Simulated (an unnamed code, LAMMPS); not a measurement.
# How settings change the result for liquid Al2O3 at 2363 K (130 atoms), part 2 of 3

One fixed geometry of liquid Al2O3 at 2363 K (130 atoms) is solved on a ladder of settings. A setting counts as converged where the r.m.s. difference of forces stays under 1 % of the r.m.s. force.

unnamed code; Kohn-Sham DFT, PBE, PAW (set soft_2), plane waves.

The cell: 52 Al and 78 O. The starting topology of bonds comes from the classical model. Sampling is at Γ alone, for a cell whose shortest periodic width is 11 Å.

So far. Step 4 (Support functions medium): Forces differ from the reference by 1.1 meV/Å r.m.s., 0.042 % of their size, well within a tolerance of 1 %; the energy by -4.4 meV/atom. It took 3.1 min and 14 cycles; the reference's time can't be set against it, since the two runs asked for unlike analyses.

### 5. Cutoff 200 eV

A lower cutoff means fewer plane waves; the question is what that does to the forces. It goes from 420 to 200 eV.

This step: Kohn-Sham DFT, PBE, PAW (set soft_2), plane waves (unnamed code).

File input.yaml:

```yaml
crystal:
  lattice:
    - [11.4492, 0.0, 0.0]
    - [0.0, 11.4492, 0.0]
    - [0.0, 0.0, 11.4492]
  atoms:
    [... the 130 atom lines of step 3 ...]
kpoints:
  mp_grid: { grid: [1, 1, 1] }
hamiltonian:
  xc: pbe
scf:
  occupations: { method: fermi_dirac, width: 0.204 }
output:
  forces: true
  stress: true
  populations: true
  dos:
    method: { smearing: { sigma: 0.08 } }
    de: 0.1
    projected: { site_lists: { Al: [Al], O: [O] } }
  eigenvalues: true
basis:
  ecutwfc: "200 eV"
```

Launch:

```sh
> dft run input.yaml --threads 4 --pin off --max-ram 8192MiB --backend cpu --events-out ev --progress --plain --runs-dir out
```

Numbers of over 12 decimals in the logs are rounded to 6 here.

The program printed:

```text
Warning: basis.ecutwfc = 200 eV is below the records' recommended 420 eV, and the density's cutoff is lower with it unless basis.ecutrho_ratio is high enough to keep the records' density cutoff: compare with a run at a higher cutoff
[...]
Crystal: 130 atoms, lattice volume = 1500.809 Å³
Basis set: ecut = 200 eV, 9771 PW (Γ), exchange–correlation on 108×108×108 points (8 copies of the dense FFT grid, shifted against one another)
Bands: 460, of which v1, the nominal top of the filled ones, is band 312 counted from 1 (311 counted from 0)
Symmetry: 1 space group operations
[...]
k-points: 1
[...]
SCF iter   1: F=—  HF=-71865.360170 eV  |F-HF|=—  |Δ(HF+E_count)|=         —  Δρ=1.35e-1  dr2=1.12e2  ethr=1.77e-3  ⟨swp⟩=5.0  Hψ=1930  notcnv=0  defer=76
[...]
SCF iter  13: F=-71829.535831 eV  HF=-71829.535831 eV  |F-HF|=1.00e-9  |Δ(HF+E_count)|=   5.69e-9  Δρ=1.16e-6  dr2=2.28e-8  ethr=1.60e-11  ⟨swp⟩=14.0  Hψ=2489  notcnv=0
SCF 1 converged in 13 iterations: F = -71829.535831 eV  dr2 = 2.28e-8
[...]
SCF converged after 13 iterations
Free energy (F): -71829.535831 eV
[...]
Internal energy: -71829.226546 eV  (E = F + TS)
E sigma→0 (E₀):  -71829.381188 eV
Entropy (-TS):   -0.309285 eV (-2.379 meV/atom)
Fermi energy:    6.417160 eV
[...]
--- Forces (eV/Å), atoms counted from 1 ---
  atom   1  Al    -0.14016413     2.54520199     0.77156357
  atom   2  Al     0.26444576    -3.48170008    -7.48793307
  atom   3  Al     0.04464732    -2.01714891    -0.84492267
  atom   4  Al     1.21096748     1.64983555     0.46584124
  atom   5  Al     2.07539110     2.78023416    -0.07503237
  atom   6  Al    -2.44965672     0.30157906     1.95829863
  atom   7  Al    -3.53946830    -1.64936665     0.90990728
  atom   8  Al    -2.13335769    -2.42061279    -0.60437945
  atom   9  Al    -1.38815356     0.40152691     1.15264489
  atom  10  Al     4.73526307     3.16381339    -0.50037216
  atom  11  Al    -0.09709184    -1.22133341     1.66712213
  atom  12  Al    -2.12491309    -2.61044596     0.18042315
  atom  13  Al    -0.52251153     1.88712692    -1.40295213
  atom  14  Al     2.33270023    -2.17019816     0.92708455
[...]
atom 129  O     -0.70866620     1.38219392     1.02394751
  atom 130  O      0.58463673    -1.18290373    -0.92059447
  max |Σ_I F_I| component: 5.57e-3 eV/Å
--- Stress (GPa, compression-positive) ---
        7.227621      -0.838673       2.229292
       -0.838662      13.215513       1.571465
        2.229300       1.571463      11.409297
  P = ⅓ Tr σ = 10.6175 GPa (106.175 kbar)
--- Band table (eV) ---
[...]
--- Löwdin populations: 130 sites ---
  site symbol       q [e]
     0     Al      1.6216
     1     Al      1.5222
     2     Al      1.6196
[...]
129      O      6.8336
  spilling = 0.006714 (of n_electrons = 624.000000)
```

Run time: 13 s. Hardware: 4 threads of Arm Neoverse V2, shared host; peak memory 0.94 GiB; 50 s of CPU time.

The program notes that the cutoff lies under the one recommended for these potentials.

Forces differ from the reference by 523 meV/Å r.m.s., 20 % of their size, far over a tolerance of 1 %; the energy by +3850 meV/atom, the pressure by +5.6 GPa and the gap by -0.25 eV. The setting is coarser than the default on purpose.

### 6. Spin polarised

Spin is switched on, but no starting moments are typed.

input.yaml, the sections that differ from step 5:

```yaml
scf:
  occupations: { method: fermi_dirac, width: 0.204 }
  lower_state_search: "off"
output:
  forces: true
  stress: true
  populations: true
  dos:
    method: { smearing: { sigma: 0.1 } }
    de: 0.1
    projected: { site_lists: { Al: [Al], O: [O] } }
  eigenvalues: true
magnetization:
  spin_polarized: true
# crystal, kpoints, hamiltonian: as in step 5
# basis: removed
```

The program printed:

```text
[...]
Crystal: 130 atoms, lattice volume = 1500.809 Å³
Basis set: ecut = 420 eV, 29423 PW (Γ), exchange–correlation on 160×160×160 points (8 copies of the dense FFT grid, shifted against one another)
Bands: 460, of which v1, the nominal top of the filled ones, is band 312 counted from 1 (311 counted from 0)
Symmetry: 1 space group operations
[...]
k-points: 1
[...]
SCF iter   1: F=—  HF=-72409.449847 eV  |F-HF|=—  |Δ(HF+E_count)|=         —  Δρ=6.47e-2 (↑6.47e-2 ↓6.47e-2)  dr2=2.74e2  dr2_m=0.00e0  M=0.000 μB ∫|m|=0.000 μB  β_m=0.30  ethr=3.10e-3  ⟨swp⟩=5.0  Hψ=1865  notcnv=0  defer=64
[...]
spin=Collinear: Resta preconditioning applied to the charge; magnetization (m = ρ↑ − ρ↓) channel mixes plain (no charge-response kernel on spin).
SCF iter   2: F=—  HF=-72345.865582 eV  |F-HF|=—  |Δ(HF+E_count)|=    6.36e1  Δρ=2.84e-2 (↑2.84e-2 ↓2.84e-2)  dr2=6.00e1  dr2_m=0.00e0  M=0.000 μB ∫|m|=0.000 μB  β_m=0.41  ethr=3.10e-3  ⟨swp⟩=2.0  Hψ=882  notcnv=0  defer=107
SCF iter   3: F=—  HF=-72330.895117 eV  |F-HF|=—  |Δ(HF+E_count)|=    1.50e1  Δρ=1.36e-2 (↑1.36e-2 ↓1.36e-2)  dr2=7.35e0  dr2_m=0.00e0  M=0.000 μB ∫|m|=0.000 μB  β_m=0.65  ethr=3.10e-3  ⟨swp⟩=4.0  Hψ=722  notcnv=0  defer=107
[...]
SCF iter  15: F=—  HF=-72330.009385 eV  |F-HF|=—  |Δ(HF+E_count)|=   3.75e-7  Δρ=1.93e-6 (↑1.93e-6 ↓1.93e-6)  dr2=1.81e-7  dr2_m=0.00e0  M=0.000 μB ∫|m|=0.000 μB  β_m=0.66  ethr=8.15e-11  ⟨swp⟩=2.0  Hψ=679  notcnv=0  defer=46
SCF iter  16: F=-72330.009385 eV  HF=-72330.009385 eV  |F-HF|=1.42e-8  |Δ(HF+E_count)|=   1.42e-8  Δρ=6.11e-7 (↑6.11e-7 ↓6.11e-7)  dr2=1.82e-8  dr2_m=0.00e0  M=0.000 μB ∫|m|=0.000 μB  ethr=1.60e-11  ⟨swp⟩=18.0  Hψ=2537  notcnv=0
SCF 1 converged in 16 iterations: F = -72330.009385 eV  dr2 = 1.82e-8
[...]
SCF converged after 16 iterations
Magnetization: 0.0000 μB (312.0000 up, 312.0000 down)
Absolute magnetization: 0.0000 μB (∫|ρ↑−ρ↓|)
[...]
Per-site moments (μB) at R_I (Å): [(0.0, 0.726922), (0.0, 0.617103), (0.0, 0.706691), (0.0, 0.711594), (0.0, 0.696142), (0.0, 0.672432), (0.0, 0.711146), (0.0, 0.671998), [...]
Free energy (F): -72330.009385 eV
[...]
Internal energy: -72329.834413 eV  (E = F + TS)
E sigma→0 (E₀):  -72329.921899 eV
Entropy (-TS):   -0.174972 eV (-1.346 meV/atom)
Fermi energy:    6.483840 eV
[...]
Σ components = -72330.009385   (vs F -72330.009385, Δ=0.00e0)
--- Forces (eV/Å), atoms counted from 1 ---
  atom   1  Al     0.51911745     2.69913032     0.76928785
  atom   2  Al     0.52496133    -2.81957459    -8.85260434
  atom   3  Al    -0.19376149    -2.34308919    -0.66763707
  atom   4  Al     1.70997774     2.02491514     0.12213741
[...]
atom 130  O      0.34534343    -0.56162831    -0.36994527
  max |Σ_I F_I| component: 2.58e-4 eV/Å
--- Stress (GPa, compression-positive) ---
        1.449359      -1.320734       2.274559
       -1.320724       7.055488       2.135571
        2.274563       2.135569       6.440373
  P = ⅓ Tr σ = 4.9817 GPa (49.817 kbar)
--- Band table (eV) ---
[...]
--- Löwdin populations: 130 sites ---
  site symbol       q [e]    m [muB]
     0     Al      1.6858     0.0000
     1     Al      1.5848     0.0000
     2     Al      1.6881     0.0000
[...]
129      O      6.7743     0.0000
  spilling = 0.008719 (of n_electrons = 624.000000)
```

Elapsed: 41 s, on 4 threads; peak memory 3.3 GiB.

The program notes that spin was on with no starting moments.

Keys that differ from the reference: magnetization.spin_polarized = true and scf.lower_state_search = "off".

Forces differ from the reference by 0.013 meV/Å r.m.s., 5.0e-4 % of their size. The run ended on the unpolarised solution; from a start without moments that doesn't show that none is preferred.

Numbers from this run:

| Quantity | Value |
| --- | --- |
| free energy | -72330.0094 eV |
| free energy per atom | -556.3847 eV/atom |
| SCF cycles | 16 |
| pressure | 4.982 GPa |
| r.m.s. force component | 2.558 eV/Å |
| longest force | 13.23 eV/Å |
| Fermi energy | 6.484 eV |
| gap (highest filled to lowest empty level) | 1.442 eV |
| levels partly filled by over 2 per cent | 2 |
| spilling of the projection | 0.008719 |

Length of the force by element and coordination:

```
element  coordination  atoms  mean length of the force (eV/Å)  spread  least  most
     Al           all     52                             4.17    2.29   1.08  13.2
     Al             3      1                             4.91       0   4.91  4.91
     Al             4     30                             4.28    2.67   1.27  13.2
     Al             5     16                             4.13    1.85   1.08  7.51
     Al             6      5                             3.49   0.273   3.03  3.76
      O           all     78                             3.54    2.25  0.358  12.7
      O             2     13                             4.22    2.85  0.558  9.95
      O             3     53                             3.59    2.15  0.732  12.7
      O             4     12                             2.63    1.54  0.358  5.44
```

Löwdin charges by element and coordination (they lack the spilled electrons, 0.042 e an atom on average):

```
element  coordination  atoms  mean charge (e)  spread   least    most
     Al           all     52             1.34  0.0359    1.24    1.42
     Al             3      1             1.38       0    1.38    1.38
     Al             4     30             1.35  0.0329    1.27    1.42
     Al             5     16             1.33  0.0341    1.24    1.39
     Al             6      5             1.30  0.0214    1.27    1.32
      O           all     78           -0.822  0.0302  -0.917  -0.751
      O             2     13           -0.845  0.0344  -0.917  -0.792
      O             3     53           -0.824  0.0244  -0.880  -0.767
      O             4     12           -0.789  0.0185  -0.821  -0.751
```

States in the cell by windows of 1 eV, zero at the Fermi level; the larger projections on atomic orbitals stand beside the total:

```
from (eV)  to (eV)  total up  total down   O p  Al p  Al s
      -14      -10       0.0         0.0   0.0   0.0   0.0
      -10       -9       1.1         1.1   1.7   0.2   0.3
       -9       -8      11.4        11.4  17.1   1.7   3.5
       -8       -7      22.9        22.9  34.5   4.4   5.5
       -7       -6      30.7        30.7  48.4   7.8   3.4
       -6       -5      37.3        37.3  62.2   8.7   1.9
       -5       -4      40.6        40.6  71.6   6.4   1.1
       -4       -3      39.1        39.1  72.0   3.7   0.7
       -3       -2      31.7        31.7  59.6   2.0   0.4
       -2       -1      17.1        17.1  32.3   1.0   0.2
       -1        0       1.9         1.9   3.5   0.1   0.0
        0        1       1.0         1.0   0.2   0.2   1.1
        1        2       1.0         1.0   0.5   0.6   0.6
        2        3       6.8         6.8   2.8   4.6   3.7
        3        4       9.4         9.4   3.5   7.8   4.5
        4        5      16.8        16.8   5.7  14.5   7.9
```

Between -22 and -14 eV lie 156 more states.

The levels nearest the highest filled one (over half full), pooled over k-points and spins:

```
level less the highest filled one (eV)  occupation
                                -0.256       0.994
                                -0.256       0.994
                                -0.202       0.993
                                -0.202       0.993
                                     0       0.981
                                     0       0.981
                                  1.44       0.042
                                  1.44       0.042
                                  2.57           0
                                  2.57           0
                                  2.90           0
                                  2.90           0
```

### 7. Functional PBE0

PBE0 mixes in a quarter of exact exchange at all ranges.

This step: Kohn-Sham DFT, PBE0, PAW (set soft_2), plane waves (unnamed code).

input.yaml, the sections that differ from step 6:

```yaml
hamiltonian:
  xc: pbe0
scf:
  occupations: { method: fermi_dirac, width: 0.204 }
output:
  forces: true
  stress: true
  populations: true
  dos:
    method: { smearing: { sigma: 0.15 } }
    de: 0.1
    projected: { site_lists: { Al: [Al], O: [O] } }
  eigenvalues: true
# crystal, kpoints: as in step 6
# magnetization: removed
```

The program printed:

```text
Warning: output.stress: scf.convergence.dr2_threshold = 1e-7 eV (the SCF's general default) is looser than the 1.6e-9 eV advised for a printed stress (1e-10 eV for each atom of the cell: 130, of which 16 are counted). What an SCF threshold leaves in a stress goes as its square root, and in the free energy as the threshold itself, and one threshold admits the most on a small cell: [...]
Warning: output.stress: scf.exx.energy_threshold = 1e-6 eV is looser than the 1.6e-7 eV advised for a stress under a hybrid functional (1e-8 eV for each atom of the cell: 130, of which 16 are counted). Every SCF of the exchange loop can meet its threshold on dr2 while the loop round them stops early: [...]
[...]
Crystal: 130 atoms, lattice volume = 1500.809 Å³
Basis set: ecut = 420 eV, 29423 PW (Γ), exchange–correlation on 160×160×160 points (8 copies of the dense FFT grid, shifted against one another)
Bands: 460, of which v1, the nominal top of the filled ones, is band 312 counted from 1 (311 counted from 0)
Symmetry: 1 space group operations
[...]
k-points: 1
[...]
SCF iter   1: F=—  HF=-72330.031895 eV  |F-HF|=—  |Δ(HF+E_count)|=         —  Δρ=3.49e-3  dr2=2.59e-1  ethr=1.77e-3  ⟨swp⟩=16.0  Hψ=2705  notcnv=0
[...]
SCF iter   5: F=—  HF=-72330.036781 eV  |F-HF|=—  |Δ(HF+E_count)|=   3.96e-4  Δρ=2.04e-4  dr2=3.98e-4  ethr=1.44e-6  ⟨swp⟩=4.0  Hψ=807  notcnv=0
SCF iter   6: F=-72330.037076 eV  HF=-72330.037068 eV  |F-HF|=8.37e-6  |Δ(HF+E_count)|=   2.87e-4  Δρ=9.87e-5  dr2=1.00e-4  ethr=6.37e-8  ⟨swp⟩=5.0  Hψ=1045  notcnv=0
SCF 1 stopped early in 6 iterations: F = -72330.037076 eV  dr2 = 1.00e-4
[...]
Frozen-core exchange: fock
SCF iter   1: F=—  HF=-72356.227408 eV  |F-HF|=—  |Δ(HF+E_count)|=         —  Δρ=7.02e-3  dr2=8.19e-1  ethr=1.60e-7  ⟨swp⟩=20.0  Hψ=2999  notcnv=1
[...]
SCF iter   6: F=—  HF=-72356.274323 eV  |F-HF|=—  |Δ(HF+E_count)|=   1.15e-3  Δρ=2.10e-4  dr2=6.24e-4  ethr=1.60e-7  ⟨swp⟩=4.0  Hψ=1154  notcnv=0
SCF iter   7: F=-72356.274138 eV  HF=-72356.274144 eV  |F-HF|=6.02e-6  |Δ(HF+E_count)|=   1.79e-4  Δρ=4.17e-5  dr2=3.19e-5  ethr=9.70e-8  ⟨swp⟩=4.0  Hψ=869  notcnv=0
SCF 2 stopped early in 7 iterations: F = -72356.274138 eV  dr2 = 3.19e-5
  Residual-converged pass: ⟨swp⟩=4.0  Hψ=1323  notcnv=0  max |occ|·‖R‖ = 4.0e-6 eV (tolerance 6.7e-6 eV)  dr2=3.19e-5  dr2_onsite=2.88e-6  max |Δocc| = 1.1e-11
[...]
hybrid outer 1: dexx = +3.746e-1 eV, tail = 3.65e-4 eV
Frozen-core exchange: fock
SCF iter   1: F=—  HF=-72356.272208 eV  |F-HF|=—  |Δ(HF+E_count)|=         —  Δρ=4.49e-5  dr2=2.67e-5  ethr=2.92e-7  ⟨swp⟩=20.0  Hψ=1521  notcnv=1
[...]
SCF iter   5: F=—  HF=-72356.272213 eV  |F-HF|=—  |Δ(HF+E_count)|=   2.03e-7  Δρ=2.03e-6  dr2=4.90e-8  ethr=6.95e-12  ⟨swp⟩=6.0  Hψ=1342  notcnv=0  defer=27
SCF iter   6: F=-72356.272213 eV  HF=-72356.272213 eV  |F-HF|=5.82e-9  |Δ(HF+E_count)|=   9.43e-9  Δρ=7.38e-7  dr2=7.86e-9  ethr=6.95e-12  ⟨swp⟩=6.0  Hψ=1040  notcnv=0  defer=17
SCF 3 converged in 6 iterations: F = -72356.272213 eV  dr2 = 7.86e-9
[...]
hybrid outer 2: dexx = +6.231e-6 eV, tail = 8.22e-8 eV, Δε = 1.73e-3 eV (about 2.85e-5 eV left of the loop's levels), ΔF = 5.73e-3 eV/Å (tail 4.20e-4)
Frozen-core exchange: fock
SCF iter   1: F=—  HF=-72356.272213 eV  |F-HF|=—  |Δ(HF+E_count)|=         —  Δρ=1.54e-6  dr2=1.85e-8  ethr=6.59e-11  ⟨swp⟩=20.0  Hψ=1649  notcnv=9
[...]
SCF iter   2: F=-72356.272213 eV  HF=-72356.272213 eV  |F-HF|=2.01e-9  |Δ(HF+E_count)|=   4.09e-9  Δρ=5.12e-7  dr2=2.96e-9  ethr=2.60e-12  ⟨swp⟩=6.0  Hψ=1026  notcnv=0  defer=1
SCF 4 converged in 2 iterations: F = -72356.272213 eV  dr2 = 2.96e-9
[...]
hybrid SCF converged: 3 outer / 15 inner (+6 warm-up), last move |dexx| = 2.44e-9 eV, tail = 6.33e-9 eV
[...]
Free energy (F): -72356.272213 eV
Frozen-core exchange: fock
[...]
Internal energy: -72356.270563 eV  (E = F + TS)
E sigma→0 (E₀):  -72356.271388 eV
Entropy (-TS):   -0.001650 eV (-0.013 meV/atom)
Fermi energy:    6.073003 eV
[...]
Σ components = -72356.272213   (vs F -72356.272213, Δ=0.00e0)
--- Forces (eV/Å), atoms counted from 1 ---
  atom   1  Al     0.79279573     2.83470020     0.67234529
  atom   2  Al     0.87023293    -2.68340665    -8.70808654
  atom   3  Al    -0.44134586    -2.34835452    -0.79508738
  atom   4  Al     1.91033953     1.98064488    -0.12660029
[...]
atom 130  O      0.29748407    -0.59749629    -0.26716908
  max |Σ_I F_I| component: 3.17e-4 eV/Å
--- Stress (GPa, compression-positive) ---
       -4.095590      -1.715320       2.323845
       -1.715307       1.234428       2.242931
        2.323849       2.242925       0.677615
  P = ⅓ Tr σ = -0.7278 GPa (-7.278 kbar)
--- Band table (eV) ---
[...]
--- Löwdin populations: 130 sites ---
  site symbol       q [e]
     0     Al      1.6237
     1     Al      1.5223
     2     Al      1.6318
[...]
129      O      6.8085
  spilling = 0.009175 (of n_electrons = 624.000000)
```

The job ended after 8.5 min (4 threads; peak memory 5.7 GiB; 33 min of CPU time).

The program notes that the exchange threshold is loose for the stress and the SCF threshold is loose for the stress.

Forces differ from the reference by 169 meV/Å r.m.s., 6.6 % of their size; the pressure by -5.7 GPa and the gap by +2.2 eV. It took 8.5 min and 21 cycles; the reference's time can't be set against it, since the two runs asked for unlike analyses.

### 8. A changed input

The input is spoilt on purpose; the run shows how that looks.

This step: Kohn-Sham DFT, PBE, PAW (set soft_2), localised support functions (low) (unnamed code).

input.yaml, the sections that differ from step 7:

```yaml
hamiltonian:
  xc: pbe
scf:
  occupations: { method: tetrahedron }
  eigensolver: { kind: { support_functions: { accuracy: low } } }
  max_iter: 50
output:
  forces: true
# crystal, kpoints: as in step 7
```

The program printed:

```text
Error: scf.eigensolver.kind.support_functions with scf.occupations.method: tetrahedron|tetrahedron_uncorrected — tetrahedra are not implemented on support functions; set another scf.occupations.method, or use scf.eigensolver.kind: auto
```

It took 0.02 s on 4 threads; peak memory 0.032 GiB.

The run ended with an error.

The program's message: “Error: scf.eigensolver.kind.support_functions with scf.occupations.method: tetrahedron|tetrahedron_uncorrected — tetrahedra are not implemented on support functions; set another scf.occupations.method …”

The fault in the input: tetrahedra on support functions (support_functions.accuracy = "low", scf.occupations.method = "tetrahedron" and scf.occupations.width removed). The fix is to go back to the occupations of the reference.

### 9. All settings compared

Each row is set against the plane-wave reference (Kohn-Sham DFT, PBE, PAW (set soft_2), plane waves; r.m.s. force component 2.56 eV/Å). Energies are set beside the reference only for runs with its functional, potentials and electron count. The program adds a Pulay correction for the finite basis to its stress, so pressure follows the cutoff otherwise than in a code without one. Times are for 4 threads of Arm Neoverse V2, shared host. The reference's time includes ELF and grids, which some other runs skip.

```
                     run  Δ force, r.m.s. (meV/Å)  share of r.m.s. force (%)  Δ energy (meV/atom)  Δ pressure (GPa)  Δ gap (eV)  cycles     time  host memory (GiB)
               reference                        -                          -                    -                 -           -      10     32 s                2.1
support functions medium                     1.07                      0.042                -4.45            0.0058      3.0e-4      14  3.1 min                4.3
           cutoff 200 eV                      523                       20.4                 3850              5.64      -0.246      13     13 s               0.94
        spin polarised §                    0.013                     5.0e-4                    0                 0           0      16     41 s                3.3
         functional PBE0                      169                       6.62                    -             -5.71        2.19      21  8.5 min                5.7
```

§ No starting moments were typed, so this run doesn't test for magnetism.

(Continued in part 3 of 3.)

[Logs are printed without paths, hosts, clocks, repeated set-up lines and the standing remarks that a program may print on its own settings, such as how far it seeks lower states.]

[Hosts, paths, dates, database ids (printed as entryN), source tags and the programs' standing remarks are cut or masked in the printed files.]
